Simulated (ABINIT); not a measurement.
Records of electronic-structure calculations. Some values are withheld and marked by numbers in brackets.

## YAlS3 (Pm-3m): phonons by linear response

It takes space group Pm-3m (No. 221, cubic). The conventional cell has a = 4.536 Å, b = 4.536 Å, c = 4.536 Å, α = 90.00°, β = 90.00°, γ = 90.00°. Nearest to Y lie 12 S at 3.21 Å. Al has 6 S at 2.27 Å nearest. Nearest to S lie 2 Al at 2.27 Å and 4 Y at 3.21 Å. Farther neighbours and most contacts between anions are not listed.

```
Y Al S
1.0
     4.53567    0.00000    0.00000
     0.00000    4.53567    0.00000
     0.00000    0.00000    4.53567
Y Al S
1 1 3
Direct
  0.00000 0.00000 0.00000
  0.50000 0.50000 0.50000
  0.50000 0.50000 0.00000
  0.50000 0.00000 0.50000
  0.00000 0.50000 0.50000
```

```
method                                                             : DFT LDA, scalar-relativistic, plane waves, PseudoDojo norm-conserving pseudopotentials
program                                                            : ABINIT 10.8.3
settings of one run                                                : cutoff 30 Ha, 4×4×4 k-mesh, nonlocal form spherical harmonics, Gaussian occupations, smearing width 0.01 Ha, tolvrs 1.00e-10, 2×2×2 q-mesh
notes                                                              : The structure was built from a prototype and need not be the compound’s stable phase. The program’s warnings: ASR/=0 not allowed with q/=0 => ASR reset to 0 locally 
. The most unstable solved mode lies at q = (0.5, 0.5, 0.5), on the zone boundary, so the distortion that it points to doubles the cell. These are harmonic frequencies at zero temperature: anharmonic shifts and linewidths and thermal expansion are left out. In a metal the frequencies hang on the k mesh and the smearing, most of all near Kohn anomalies.
space group after relaxation                                       : Pm-3m
volume per atom                                                    : 18.7 Å³
highest optical zone-centre mode (no LO-TO term)                   : [1]
lowest optical zone-centre mode                                    : [2]
q mesh                                                             : 2×2×2
lowest mode on the q mesh (acoustic ones at the zone centre apart) : -269.9 cm⁻¹
imaginary modes on the q mesh                                      : yes
```

Fill in the bracketed values.

[1] highest optical zone-centre mode (no LO-TO term) (YAlS3): 480.5 cm⁻¹. At the LDA level the optical modes of YAlS3 (Pm-3m) at the zone centre run from 169i to 480 cm⁻¹, so the structure is a saddle point, with 6 modes beyond 10i cm⁻¹ there.
[2] lowest optical zone-centre mode (YAlS3): -169.4 cm⁻¹. At the LDA level the optical modes of YAlS3 (Pm-3m) at the zone centre run from 169i to 480 cm⁻¹, so the structure is a saddle point, with 6 modes beyond 10i cm⁻¹ there.

Measured cost of this study's runs, whether or not they are used above (ABINIT, LDA, YAlS3, 5 atoms), on shared hosts:

| run | k-mesh | cutoff | q-mesh | hardware | runs | wall time |
| --- | --- | --- | --- | --- | --- | --- |
| single point | 4×4×4 | 30 Ha | – | 4 MPI ranks of Arm Neoverse V1 | 2 | 18 to 20 s each |
| relax cell and atoms | 4×4×4 | 31 Ha | – | 4 MPI ranks of Arm Neoverse V1 | 1 | 91 s |
| relax cell and atoms | 6×6×6 | 38 Ha | – | 4 MPI ranks of Arm Neoverse V1 | 1 | 2.2 min |
| single point | 6×6×6 | 30 Ha | – | 4 MPI ranks of Arm Neoverse V1 | 1 | 34 s |
| zone-centre linear response | 6×6×6 | 30 Ha | – | 4 MPI ranks of Arm Neoverse V1 | 1 | 4.2 min |
| zone-centre analysis | 6×6×6 | 30 Ha | – | 1 thread of Arm Neoverse V1 | 2 | 0.51 to 0.52 s each |
| zone-centre linear response | 4×4×4 | 30 Ha | – | 4 MPI ranks of Arm Neoverse V1 | 1 | 2.1 min |
| phonons by linear response | 4×4×4 | 30 Ha | 2×2×2 | 4 MPI ranks of Arm Neoverse V1 | 1 | 22 min |
| phonon dispersion | 4×4×4 | 30 Ha | 2×2×2 | 1 thread of Arm Neoverse V1 | 1 | 0.54 s |
| phonon density of states | 4×4×4 | 30 Ha | 2×2×2 | 1 thread of Arm Neoverse V1 | 1 | 0.99 s |

Each time is that of one step. Some steps read the files of earlier runs, which need not all be listed here.

[Host names and launcher messages were left out of these logs when they were recorded.]

[Logs are printed without paths, hosts, clocks, repeated set-up lines and the standing remarks that a program may print on its own settings, such as how far it seeks lower states.]

[Hosts, paths, dates, database ids (printed as entryN), source tags and the programs' standing remarks are cut or masked in the printed files.]
